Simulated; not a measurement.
## ZrSeS monolayer, Janus: optical mode 4 A1 against strain, fitted and tested on a withheld row

System: ZrSeS monolayer, Janus, 1 Zr, 1 S and 1 Se in the cell. From the study “ZrSeS monolayer, Janus under biaxial strain in the plane of the sheet”.

Method: DFT PBEsol, scalar-relativistic, plane waves, PAW; PAW set soft_1. Settings shared by all rows: cutoff 420 eV. These are harmonic frequencies at zero temperature: anharmonic shifts, linewidths and thermal expansion are left out. The starting cell was built on a prototype and not taken from a measurement. The PAW files were made for PBE; the program adapts parts of them to the functional of the run, but their partial waves stay those of PBE, an approximation that was not tested in this session. Only the zone centre was solved, so an instability at another wavevector cannot show here. In a sheet the LO-TO splitting vanishes at the zone centre, so no such term is missing here.

Optical modes are counted from below at rest and tracked from member to member by their patterns, and modes that stay within 0.3 cm⁻¹ of each other stand once; labels, where given, are those at rest; the cell is clamped and the atoms are relaxed.

Computed values, one withheld:

| strain (%) | optical mode 4 A1 (cm⁻¹) |
| --- | --- |
| -3 | 340.43 |
| -2 | 333.51 |
| -1 | 326.50 |
| 0 | 319.45 |
| 1 | 312.39 |
| 2 | 305.33 |
| 3 | 298.31 |
| 4 | 291.36 |
| 5 | ? |

Q: Fit the rows given and predict the optical mode 4 A1 at strain = 5 %.

**Law.** A mode that keeps its pattern shifts smoothly with strain, linearly at first; a cubic holds the slope and its change. In symbols, ω = c0 + c1 x + c2 x² + c3 x³, x in %, with optical mode 4 A1 in cm⁻¹.

**Fit.** Least squares on 8 rows gives c0 = 319.454, c1 = -7.0629, c2 = -0.009145 and c3 = 0.0047475.

| strain (%) | computed | fit | computed − fit |
| --- | --- | --- | --- |
| -3 | 340.43 | 340.432 | -0.002 |
| -2 | 333.51 | 333.505 | 0.005 |
| -1 | 326.50 | 326.503 | -0.003 |
| 0 | 319.45 | 319.454 | -0.004 |
| 1 | 312.39 | 312.387 | 0.003 |
| 2 | 305.33 | 305.330 | 0.000 |
| 3 | 298.31 | 298.311 | -0.001 |
| 4 | 291.36 | 291.360 | 0.000 |

At zero strain the mode shifts by -7.06 cm⁻¹, or -2.21 %, for each percent of strain.

**Prediction.** At strain = 5 % the law predicts 284.504 cm⁻¹. The computed value is 284.48 cm⁻¹, 0.024 below the prediction (under 0.1 % of it). The row lies beyond the fitted rows, so this is an extrapolation. The miss is 8.5 times the rms residual of the fit, 0.003.

Wall times in the study that this comes from, which may hold more runs than are used here (PBEsol, ZrSeS, 3 atoms, cutoff 420 eV), all on 4 threads of Arm Neoverse V1, shared host:

| run | k-mesh | runs | wall time |
| --- | --- | --- | --- |
| cell relaxation | 6×6×1 | 1 | 12 s |
| cell relaxation | 9×9×1 | 1 | 21 s |
| cell relaxation | 12×12×1 | 2 | 12 to 26 s each |
| DFPT phonons | 12×12×1 | 9 | 65 to 90 s each |
| relaxation of atoms | 12×12×1 | 8 | 19 to 24 s each |

[Hosts, paths, dates, database ids (printed as entryN), source tags and the programs' standing remarks are cut or masked in the printed files.]
